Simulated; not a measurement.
## 1T-HgBr2 monolayer in a perpendicular field

What dipole does a perpendicular field induce in the 1T-HgBr2 monolayer, and does the gap follow? A positive field points along +c.

Calculated with an electronic-structure code; plane-wave DFT, PBE-D3(BJ), built-in PAW (set soft_1); PAW set soft_1.

### 1. Starting point

The cell holds 3 atoms: 2 Br and 1 Hg. Its edges and angles: a = 3.444 Å, b = 3.444 Å, c = 36.844 Å, α = 90.0°, β = 90.0°, γ = 120.0°. Vacuum lies along c.

As a file:

```cif
data_structure
_symmetry_space_group_name_H-M 'P 1'
_symmetry_Int_Tables_number 1
_cell_length_a 3.4439
_cell_length_b 3.4439
_cell_length_c 36.8443
_cell_angle_alpha 90.000
_cell_angle_beta 90.000
_cell_angle_gamma 120.000
_cell_volume 378.44
loop_
_atom_site_label
_atom_site_type_symbol
_atom_site_fract_x
_atom_site_fract_y
_atom_site_fract_z
_atom_site_occupancy
Br1 Br 0.66667 0.33333 0.46004 1
Hg2 Hg 0.00000 0.00000 0.50000 1
Br3 Br 0.33333 0.66667 0.53996 1
```

### 2. Relaxation

The starting cell is a guess, so the in-plane lattice and the atoms are relaxed first, with the slab cut off from its images along the normal.

input.yaml reads:

```yaml
crystal:
  lattice:
    - [3.443864, 0.0, 0.0]
    - [-1.721932, 2.9824737112, 0.0]
    - [0.0, 0.0, 36.8443343885]
  atoms:
    - { symbol: Br, position: [0.6666666667, 0.3333333333, 0.4600435937] }
    - { symbol: Hg, position: [0.0, 0.0, 0.5] }
    - { symbol: Br, position: [0.3333333333, 0.6666666667, 0.5399564063] }
  periodic: [true, true, false]
kpoints:
  mp_grid: { grid: [12, 12, 1] }
hamiltonian:
  xc: pbe
  dispersion: d3bj
  pseudopotentials: { kind: paw, paw: { folder: soft_1 } }
scf:
  occupations: { method: fermi_dirac, width: 0.05 }
  convergence: { dr2_threshold: 1.0e-09 }
relax:
  f_tol: 0.004
  max_steps: 90
  cell: {}
output:
  write_potential: true
  write_density: true
  volumetric_format: npy
```

The run is started by

```sh
$ dft run input.yaml --threads 2 --pin off --max-ram 3072MiB --backend cpu --events-out ev --progress --plain --runs-dir out
```

Numbers of over 12 decimals in the logs are rounded to 6 here.

Log:

```text
Warning: relax.cell: scf.convergence.dr2_threshold = 1e-9 eV is looser than the 1.79044839342e-10 eV advised for a relaxation that steers and ends on the stress (1e-10 eV for each atom of the cell: 3, times the square of relax.cell.stress_2d_tol = 0.05 N/m over 12.9 Å (the atoms' height at the walk's start and 5 Å past either face), 3.863e-2 GPa, over a crystal's default 0.05). What an SCF threshold leaves in a stress goes as its square root, and in the free energy as the threshold itself, and one threshold admits the most on a small cell: [figures from the program's tests cut] Set scf.convergence.dr2_threshold to 1.79044839342e-10 eV or tighter. [rest of the remark cut]
Engine: dft, aarch64-unknown-linux-gnu
Pseudopotentials: kind: paw
Pseudopotential: Br, paw, valence charge 7, recommended cutoff 420 eV (normal), soft_1/Br.paw
Pseudopotential: Hg, paw, valence charge 20, recommended cutoff 420 eV (normal), soft_1/Hg.paw
Functional definition: PBE
  parameter kappa = 0.804
  parameter beta = 0.066725
  exchange = pbe_x(kappa = kappa, mu = beta*pi^2/3)
  correlation = pbe_c(beta = beta)
Crystal: 3 atoms, lattice volume = 378.437 Å³
Basis set: ecut = 420 eV, 7359 PW (Γ), exchange–correlation on 48×48×500 points (8 copies of the dense FFT grid, shifted against one another)
Bands: 21, of which v1, the nominal top of the filled ones, is band 17 counted from 1 (16 counted from 0)
Symmetry: 12 space group operations
Space group: P-3m1 (ITA 164), of the structure as read, at distance tolerance 7.2e-5 Å
k-points: 19 of 144
Non-local potential: Br, projectors of the file, l = 0: 2, l = 1: 2, l = 2: 2
Non-local potential: Hg, projectors of the file, l = 0: 3, l = 1: 2, l = 2: 2, l = 3: 1
PAW form: soft (Blöchl's): semilocal exchange-correlation on the pseudo side does not see the compensation charge
PAW one-centre angular grid: Br, 110 points (default); XC on 64 Gauss nodes
PAW one-centre angular grid: Hg, 590 points (default); XC on 64 Gauss nodes
Initial density: superposition of atomic densities (neutral atoms: chi_scale 0, normalization atom)
Initial wavefunctions: pseudopotential atomic-orbital guess
Functional: x = pbe(κ = 0.804, μ = 0.219515), c = pbe(β = 0.066725)
SCF iter   1: F=—  HF=-19381.263350 eV  |F-HF|=—  |Δ(HF+E_count)|=         —  Δρ=1.39e-2  dr2=1.64e0  ethr=3.10e-3  ⟨swp⟩=16.8  Hψ=3768  notcnv=0
preconditioner: auto → Resta (q_TF=auto, 1.826 Å⁻¹)  ε∞=1.6  [insulator: Δε(μ)=2.653 eV  Ē_g=12.092 eV  σ=0.050 eV  W_gap=1.00  n_scr=20 (ndim 8)  ℏωp=9.7 eV  f_vac=0.811  D(μ)=0.00/eV (n_scr^D=0)  ε∞_Penn≈1.6  vacuum switching on, ρ_ref=1.1e-2 e/Å³]
SCF iter   2: F=—  HF=-19380.792680 eV  |F-HF|=—  |Δ(HF+E_count)|=   4.71e-1  Δρ=6.02e-3  dr2=1.41e-1  ethr=3.10e-3  ⟨swp⟩=4.8  Hψ=1162  notcnv=0
SCF iter   3: F=—  HF=-19380.753069 eV  |F-HF|=—  |Δ(HF+E_count)|=   3.96e-2  Δρ=2.54e-3  dr2=1.51e-2  ethr=4.16e-4  ⟨swp⟩=4.4  Hψ=1086  notcnv=0
SCF iter   4: F=—  HF=-19380.750660 eV  |F-HF|=—  |Δ(HF+E_count)|=   2.41e-3  Δρ=9.00e-4  dr2=2.17e-3  ethr=4.44e-5  ⟨swp⟩=3.1  Hψ=879  notcnv=0
SCF iter   5: F=—  HF=-19380.750381 eV  |F-HF|=—  |Δ(HF+E_count)|=   2.79e-4  Δρ=2.13e-4  dr2=1.10e-4  ethr=6.39e-6  ⟨swp⟩=3.5  Hψ=841  notcnv=0
SCF iter   6: F=—  HF=-19380.750363 eV  |F-HF|=—  |Δ(HF+E_count)|=   1.75e-5  Δρ=4.01e-5  dr2=3.76e-6  ethr=3.24e-7  ⟨swp⟩=3.6  Hψ=963  notcnv=0
SCF iter   7: F=—  HF=-19380.750355 eV  |F-HF|=—  |Δ(HF+E_count)|=   8.54e-6  Δρ=6.92e-6  dr2=1.21e-7  ethr=1.10e-8  ⟨swp⟩=3.3  Hψ=900  notcnv=0
SCF iter   8: F=—  HF=-19380.750214 eV  |F-HF|=—  |Δ(HF+E_count)|=   1.41e-4  Δρ=1.36e-6  dr2=8.34e-9  ethr=3.55e-10  ⟨swp⟩=3.6  Hψ=1039  notcnv=0
SCF iter   9: F=-19380.750214 eV  HF=-19380.750214 eV  |F-HF|=1.82e-10  |Δ(HF+E_count)|=   1.57e-9  Δρ=1.05e-7  dr2=3.08e-11  ethr=2.94e-12  ⟨swp⟩=13.6  Hψ=3658  notcnv=0
SCF 1 converged in 9 iterations: F = -19380.750214 eV  dr2 = 3.08e-11
  greatest PAW one-centre occupation: 1.000 electrons in one spin orbital (limit 2), on the Hg atom at site 1 (counted from 0), in its partial waves of l = 0
relax step   1: F+E_penalty+E_count = -19380.75021406 eV  Δ(F+E_penalty+E_count) = +0.000e0 eV  max|allowed force component| = 5.353e0 eV/Å  Δτ_max = 0.0000 Å  P = +28.891 N/m  Ω = 378.437 Å³  fix = [c, alpha, beta]  reactions: c +0.000 N/m  (9 SCF iters, accepted)
Crystal: 3 atoms, lattice volume = 389.614 Å³
Basis set: ecut = 420 eV, 7605 PW (Γ), exchange–correlation on 48×48×500 points (8 copies of the dense FFT grid, shifted against one another)
Initial density: handed on by an earlier stage of this run
Initial wavefunctions: those handed on with the density
iter 1 solved again at ethr=7.17e-5 eV; its pass at ethr=3.10e-3 eV (dr2=2.44e-2 eV) is discarded
SCF iter   1: F=—  HF=-19382.593984 eV  |F-HF|=—  |Δ(HF+E_count)|=         —  Δρ=2.40e-3  dr2=2.47e-2  ethr=7.17e-5  ⟨swp⟩=3.3  Hψ=3540  notcnv=0
preconditioner: auto → Resta (q_TF=auto, 1.817 Å⁻¹)  ε∞=1.7  [insulator: Δε(μ)=1.999 eV  Ē_g=11.694 eV  σ=0.050 eV  W_gap=1.00  n_scr=20 (ndim 8)  ℏωp=9.6 eV  f_vac=0.802  D(μ)=0.00/eV (n_scr^D=0)  ε∞_Penn≈1.7  vacuum switching on, ρ_ref=9.9e-3 e/Å³]
SCF iter   2: F=—  HF=-19382.587356 eV  |F-HF|=—  |Δ(HF+E_count)|=   6.63e-3  Δρ=1.06e-3  dr2=3.78e-3  ethr=7.17e-5  ⟨swp⟩=2.3  Hψ=654  notcnv=0
SCF iter   3: F=—  HF=-19382.587075 eV  |F-HF|=—  |Δ(HF+E_count)|=   2.81e-4  Δρ=3.91e-4  dr2=9.37e-4  ethr=1.11e-5  ⟨swp⟩=2.8  Hψ=739  notcnv=0
SCF iter   4: F=—  HF=-19382.586983 eV  |F-HF|=—  |Δ(HF+E_count)|=   9.14e-5  Δρ=1.21e-4  dr2=7.48e-5  ethr=2.76e-6  ⟨swp⟩=3.5  Hψ=750  notcnv=0
SCF iter   5: F=—  HF=-19382.586989 eV  |F-HF|=—  |Δ(HF+E_count)|=   5.75e-6  Δρ=3.53e-5  dr2=3.47e-6  ethr=2.20e-7  ⟨swp⟩=3.3  Hψ=814  notcnv=0
SCF iter   6: F=—  HF=-19382.586855 eV  |F-HF|=—  |Δ(HF+E_count)|=   1.35e-4  Δρ=6.43e-6  dr2=1.08e-7  ethr=1.02e-8  ⟨swp⟩=3.4  Hψ=934  notcnv=0
SCF iter   7: F=—  HF=-19382.586855 eV  |F-HF|=—  |Δ(HF+E_count)|=   1.44e-7  Δρ=1.36e-6  dr2=4.29e-9  ethr=3.17e-10  ⟨swp⟩=3.3  Hψ=919  notcnv=0
SCF iter   8: F=-19382.586855 eV  HF=-19382.586855 eV  |F-HF|=1.93e-10  |Δ(HF+E_count)|=   9.07e-9  Δρ=2.66e-7  dr2=2.37e-10  ethr=2.94e-12  ⟨swp⟩=12.6  Hψ=3472  notcnv=0
SCF 2 converged in 8 iterations: F = -19382.586855 eV  dr2 = 2.37e-10
relax step   2: F+E_penalty+E_count = -19382.58685482 eV  Δ(F+E_penalty+E_count) = -1.837e0 eV  max|allowed force component| = 2.202e0 eV/Å  Δτ_max = 0.1951 Å  P = +15.337 N/m  Ω = 389.614 Å³  energy of the carried Pulay correction = -4.630e-4 eV  fix = [c, alpha, beta]  reactions: c +0.000 N/m  (8 SCF iters, accepted)
Crystal: 3 atoms, lattice volume = 427.931 Å³
[...]
relax step   6: F+E_penalty+E_count = -19383.80971684 eV  Δ(F+E_penalty+E_count) = -1.684e-3 eV  max|allowed force component| = 1.110e-3 eV/Å  Δτ_max = 0.0094 Å  P = -0.003 N/m  Ω = 510.548 Å³  energy of the carried Pulay correction = -4.733e-3 eV  fix = [c, alpha, beta]  reactions: c -0.000 N/m  (6 SCF iters, accepted)
relax step   7: F+E_penalty+E_count = -19383.83638899 eV  Δ(F+E_penalty+E_count) = -2.667e-2 eV  max|allowed force component| = 1.854e-3 eV/Å  Δτ_max = 0.0000 Å  P = +0.506 N/m  Ω = 510.548 Å³  fix = [c, alpha, beta]  reactions: c +0.000 N/m  stress off target by 5.06e-1 N/m on what of the cell is left free  SCF on the basis re-selected at this cell (its energy is not comparable with the rows above)  (7 SCF iters)
relax step   8: F+E_penalty+E_count = -19383.84189113 eV  Δ(F+E_penalty+E_count) = -5.502e-3 eV  max|allowed force component| = 1.515e-2 eV/Å  Δτ_max = 0.0183 Å  P = +0.133 N/m  Ω = 520.650 Å³  energy of the carried Pulay correction = -2.321e-4 eV  fix = [c, alpha, beta]  reactions: c +0.000 N/m  (7 SCF iters, accepted)
relax step   9: F+E_penalty+E_count = -19383.84234424 eV  Δ(F+E_penalty+E_count) = -4.531e-4 eV  max|allowed force component| = 3.373e-2 eV/Å  Δτ_max = 0.0198 Å  P = +0.097 N/m  Ω = 525.469 Å³  energy of the carried Pulay correction = -3.461e-4 eV  fix = [c, alpha, beta]  reactions: c +0.000 N/m  (7 SCF iters, accepted)
relax step  10: F+E_penalty+E_count = -19383.84256298 eV  Δ(F+E_penalty+E_count) = -2.187e-4 eV  max|allowed force component| = 7.619e-4 eV/Å  Δτ_max = 0.0055 Å  P = -0.008 N/m  Ω = 526.180 Å³  energy of the carried Pulay correction = -3.631e-4 eV  fix = [c, alpha, beta]  reactions: c -0.000 N/m  (6 SCF iters, accepted)
Basis set: ecut = 420 eV, 10239 PW (Γ), exchange–correlation on 60×60×500 points (8 copies of the dense FFT grid, shifted against one another)
iter 1 solved again at ethr=2.63e-6 eV; its pass at ethr=3.10e-3 eV (dr2=8.94e-4 eV) is discarded
SCF iter   1: F=—  HF=-19383.840435 eV  |F-HF|=—  |Δ(HF+E_count)|=         —  Δρ=7.26e-5  dr2=8.96e-7  ethr=2.63e-6  ⟨swp⟩=4.3  Hψ=4953  notcnv=0
eigensolver tolerance schedule: the retry pair's looser diagonalisation over-reported the residual by 996.89 of it (diagonalisation noise at 5.51 of the residual, at the tolerance the schedule requests for it); recorded, not acted on — ethr = c·dr2/N_el stays at c = 1.0e-1
preconditioner: auto → Resta (q_TF=auto, 1.728 Å⁻¹)  ε∞=1.6  [insulator: Δε(μ)=2.099 eV  Ē_g=10.760 eV  σ=0.050 eV  W_gap=1.00  n_scr=20 (ndim 8)  ℏωp=8.3 eV  f_vac=0.809  D(μ)=0.00/eV (n_scr^D=0)  ε∞_Penn≈1.6  vacuum switching on, ρ_ref=8.4e-3 e/Å³]
SCF iter   2: F=—  HF=-19383.842010 eV  |F-HF|=—  |Δ(HF+E_count)|=   1.57e-3  Δρ=3.62e-5  dr2=2.19e-7  ethr=2.64e-9  ⟨swp⟩=4.4  Hψ=1309  notcnv=0
SCF iter   3: F=—  HF=-19383.842851 eV  |F-HF|=—  |Δ(HF+E_count)|=   8.41e-4  Δρ=5.57e-6  dr2=5.11e-8  ethr=6.44e-10  ⟨swp⟩=3.3  Hψ=786  notcnv=0
SCF iter   4: F=—  HF=-19383.842898 eV  |F-HF|=—  |Δ(HF+E_count)|=   4.67e-5  Δρ=9.00e-7  dr2=1.03e-9  ethr=2.94e-12  ⟨swp⟩=18.5  Hψ=4384  notcnv=0
iter 5 met the thresholds in force, and the SCF goes on: an eigenvalue changes by 1.18 meV, over its tolerance of 1.08 meV (output.eigenvalues, Limitations)
SCF iter   5: F=-19383.842902 eV  HF=-19383.842901 eV  |F-HF|=4.36e-7  |Δ(HF+E_count)|=   3.48e-6  Δρ=2.26e-7  dr2=1.58e-10  ethr=2.94e-12  ⟨swp⟩=14.6  Hψ=3268  notcnv=0
SCF iter   6: F=-19383.842902 eV  HF=-19383.842902 eV  |F-HF|=3.35e-8  |Δ(HF+E_count)|=   4.02e-7  Δρ=4.41e-8  dr2=1.17e-11  ethr=1.00e-12  ⟨swp⟩=8.6  Hψ=2562  notcnv=0
SCF 11 converged in 6 iterations: F = -19383.842902 eV  dr2 = 1.17e-11
relax step  11: F+E_penalty+E_count = -19383.84290183 eV  Δ(F+E_penalty+E_count) = -3.389e-4 eV  max|allowed force component| = 7.845e-4 eV/Å  Δτ_max = 0.0000 Å  P = -0.010 N/m  Ω = 526.180 Å³  fix = [c, alpha, beta]  reactions: c -0.000 N/m  stress off target by 1.04e-2 N/m on what of the cell is left free  SCF on the basis re-selected at this cell (its energy is not comparable with the rows above)  (6 SCF iters)
basis re-selected at this cell: Δ(F+E_penalty+E_count) = -3.389e-4 eV, ΔP = -0.002 N/m vs the last step (what re-selecting the basis moved, of the pressure what is left beyond the Pulay correction that the steps carried, after the strain that the cell walked since its last selection, with what the two solves' SCF thresholds leave and, on support functions, any second-order correction that the steps lacked; it is no measure of the basis error at this ecutwfc). The dense FFT grid was sized anew with the basis: this SCF ran on 30×30×250 points, the steps before it on 27×27×250, so part of this shift can come from that change (see relax.cell in the input reference). [rest of the remark cut]
WARN: The input density's exchange-correlation potential varies sharply where the density is thin. Do not read a vacuum level from v_tot or v_xc, or from such a field of the output density. On a cell that repeats whose density bears no net charge and no dipole along the vacuum's axis use v_es (v_loc + v_h of the components); under efield.dipole_correction with no amplitude use v_es + v_field, which holds any external [...]
SCF converged after 6 iterations
an eigenvalue changed by more than its tolerance at an iteration that met the thresholds in force, so the SCF went on 1 time: the last check found none over its tolerance
Free energy (F): -19383.842902 eV
Harris-Foulkes:  -19383.842902 eV  (|F-HF|=3.35e-8)
Internal energy: -19383.842902 eV  (E = F + TS)
E sigma→0 (E₀):  -19383.842902 eV
Fermi energy:    -5.817438 eV
--- Per-component energies (eV) ---
  E_band       = -957.009756
  E_kinetic    = 835.974890
  E_local      = -61394.825869  (includes V_loc(G=0)·N_el)
  E_nonlocal   = 187.230403
  E_hartree    = 30171.878149
  E_xc         = -601.498347
  E_vxc        = -463.866768  (∫ρ·V_xc dr)
  E_paw        = -14584.869719  (= ΣΔE_a)
  E_vpaw       = -465.279161  (= ΣTr[D̂ρ^β])
  E_aug_tail   = 0.000492  (compensation charges beyond the density's cutoff)
  E_ewald      = 26002.876775
  E_disp       = -0.609675  (pairwise vdW)
  E_smearing   = -0.000000  (= −TS)
  E_closure    = 0.000000  (closes the sum)
  Σ components = -19383.842902   (vs F -19383.842902, Δ=0.00e0)
--- Forces (eV/Å), atoms counted from 1 ---
  atom   1  Br     0.00000000     0.00000000     0.00078454
  atom   2  Hg    -0.00000000     0.00000000     0.00000000
  atom   3  Br    -0.00000000     0.00000000    -0.00078454
  max |Σ_I F_I| component: 2.62e-31 eV/Å
--- 2D stress c σ (N/m, compression-positive) ---
       -0.010438      -0.000000       0.000000
       -0.000000      -0.010438      -0.000000
        0.000000      -0.000000      -0.000000
  P = ½ c Tr σ = -0.0104 N/m
--- Band table (eV; the first three rows and the last of 19) ---
  k-point 0: bands = [... 13 lower, -7.6668, -7.6668, -6.9213, -6.9213, -4.8219, -1.8543 (-1.8543°), -0.3225, -0.3127]
  k-point 1: bands = [... 13 lower, -7.8350, -7.7085, -7.1062, -6.9446, -4.6495, -1.5924 (-1.5924°), -0.3297, -0.2473]
  k-point 2: bands = [... 13 lower, -7.9085, -7.8357, -7.4710, -6.9917, -4.3330, -1.0862 (-1.0862°), -0.3804, -0.0242]
  k-point 18: bands = [... 13 lower, -9.0635, -8.9479, -7.3712, -7.3712, -4.1046, 0.1684, 0.1684, 1.7236]
  ° read free of the cell's end (the report's vacuum.weakly_bound_levels)
--- Relaxed structure (9 steps of the walk, 9 accepted, 2 SCFs on fresh bases) ---
  F+E_penalty+E_count = -19383.84290183 eV   max|allowed force component| = 7.845e-4 eV/Å   (the final SCF, on the basis selected at the relaxed cell)
  cell:  # Å, volume = 526.1802 Å³
    - [4.060847, 0, 0]
    - [-2.030423, 3.516796, 0]
    - [0, 0, 36.8443343885]
  atoms:
    - { symbol: Br, position: [0.666667, 0.333333, 0.456312] }
    - { symbol: Hg, position: [0, 0, 0.500000] }
    - { symbol: Br, position: [0.333333, 0.666667, 0.543688] }
```

Elapsed: 60 s, on 2 threads of Arm Neoverse V1, shared host; peak memory 0.73 GiB; 2 min of CPU time.

Relaxation path:

| step | energy less that of the first step (eV) | largest force component (eV/Å) | volume (Å³) |
| --- | --- | --- | --- |
| 1 | 0.0000 | 5.3531 | 378.44 |
| 2 | -1.8366 | 2.2016 | 389.61 |
| 3 | -2.6629 | 0.8126 | 427.93 |
| 4 | -2.9745 | 0.2267 | 468.00 |
| 5 | -3.0578 | 0.0214 | 504.03 |
| 6 | -3.0595 | 0.0011 | 510.55 |
| 7* | -3.0862 | 0.0019 | 510.55 |
| 8 | -3.0917 | 0.0151 | 520.65 |
| 9 | -3.0921 | 0.0337 | 525.47 |
| 10 | -3.0923 | 0.0008 | 526.18 |
| 11* | -3.0927 | 0.0008 | 526.18 |

Relaxation steps marked * repeat the geometry before them on a plane-wave basis chosen anew for their cell, so energy and pressure can jump there.

Forces are held to the 12 operations that the run works with; a distortion that breaks them can't arise in this run.

| cell as run | before | after | change |
| --- | --- | --- | --- |
| a (Å) | 3.444 | 4.061 | +17.9 % |
| b (Å) | 3.444 | 4.061 | +17.9 % |

The atoms that moved most (Å, along periodic axes as changes of fractional coordinates times the final cell, across vacuum about the mean position):

| atom | dx | dy | dz | length |
| --- | --- | --- | --- | --- |
| Br1 | 0.000 | 0.000 | -0.137 | 0.137 |
| Br3 | 0.000 | 0.000 | 0.137 | 0.137 |

Final coordinates:

```xyz
3
Lattice="4.0608 0.0000 0.0000 -2.0304 3.5168 0.0000 0.0000 0.0000 36.8443" Properties=species:S:1:pos:R:3
Br    2.0304    1.1723   16.8125
Hg    0.0000    0.0000   18.4222
Br    0.0000    2.3445   20.0318
```

Numbers from this step:

```yaml
gap_on_the_k_mesh: 2.099 eV
```

The lattice constant a goes from 3.444 to 4.061 Å.

(Part 1 of 2 ends here.)

[Logs are printed without paths, hosts, clocks, repeated set-up lines and the standing remarks that a program may print on its own settings, such as how far it seeks lower states.]

[Hosts, paths, dates, database ids (printed as entryN), source tags and the programs' standing remarks are cut or masked in the printed files.]

[Maps of the electrostatic potential energy from the program leave out the sawtooth potential of an applied field or a dipole correction, so their vacuum need not be flat; planar profiles and work functions include it.]
